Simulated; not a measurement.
# InS monolayer: optical mode 7 E' to A1 single part against strain, fitted and tested on a withheld row

System: InS monolayer, 2 In and 2 S in the cell. From the study “InS monolayer under uniaxial strain along a, the zigzag direction, with the width clamped”.

Method: DFT PBEsol, scalar-relativistic, plane waves, PAW; PAW set soft_1. Settings shared by all rows: cutoff 420 eV, 9×9×1 k-mesh. The width is clamped, so the contraction across the strain that a free sheet shows is left out. These are harmonic frequencies at zero temperature: anharmonic shifts, linewidths and thermal expansion are left out. The starting cell was built on a prototype and not taken from a measurement. The PAW files were made for PBE; the program adapts parts of them to the functional of the run, but their partial waves stay those of PBE, an approximation that was not tested in this session. Only the zone centre was solved, so an instability at another wavevector cannot show here. In a sheet the LO-TO splitting vanishes at the zone centre, so no such term is missing here.

Optical modes are counted from below at rest and tracked from member to member by their patterns, and modes that stay within 0.3 cm⁻¹ of each other stand once; the cell is clamped and the atoms are relaxed.

Results; the value marked ? is withheld:

```csv
strain (%),optical mode 7 E' to A1 single part (cm⁻¹)
-3,256.76
-2,255.19
-1,253.64
0,252.10
1,250.56
2,249.00
3,247.38
4,245.69
5,?
```

**Question.** Choose a law, fit it, and give the withheld optical mode 7 E' to A1 single part (strain = 5 %).

**Law.** A mode that keeps its pattern shifts smoothly with strain, linearly at first; a cubic holds the slope and its change. In symbols, ω = c0 + c1 x + c2 x² + c3 x³, x in %, with optical mode 7 E' to A1 single part in cm⁻¹.

**Fit.** Least squares on 8 rows gives c0 = 252.105, c1 = -1.5337, c2 = -0.0038528 and c3 = -0.0033838.

| strain (%) | computed | fit | computed − fit |
| --- | --- | --- | --- |
| -3 | 256.76 | 256.763 | -0.003 |
| -2 | 255.19 | 255.184 | 0.006 |
| -1 | 253.64 | 253.638 | 0.002 |
| 0 | 252.10 | 252.105 | -0.005 |
| 1 | 250.56 | 250.564 | -0.004 |
| 2 | 249.00 | 248.995 | 0.005 |
| 3 | 247.38 | 247.378 | 0.002 |
| 4 | 245.69 | 245.692 | -0.002 |

At zero strain the mode shifts by -1.53 cm⁻¹, or -0.608 %, for each percent of strain.

**Prediction.** At strain = 5 % the law predicts 243.917 cm⁻¹. The computed value is 243.89 cm⁻¹, 0.027 below the prediction (under 0.1 % of it). The row lies beyond the fitted rows, so this is an extrapolation. The miss is 7 times the rms residual of the fit, 0.004.

Wall times in the study that this comes from, which may hold more runs than are used here (PBEsol, InS, 4 atoms, k-mesh 9×9×1, cutoff 420 eV), all on 4 threads of Arm Neoverse V1, shared host:

| run | runs | wall time |
| --- | --- | --- |
| cell relaxation | 2 | 13 to 23 s each |
| DFPT phonons | 9 | 70 s to 1.7 min each |
| relaxation of atoms | 8 | 29 to 33 s each |

[Logs are printed without paths, hosts, clocks, repeated set-up lines and the standing remarks that a program may print on its own settings, such as how far it seeks lower states.]

[Hosts, paths, dates, database ids (printed as entryN), source tags and the programs' standing remarks are cut or masked in the printed files.]
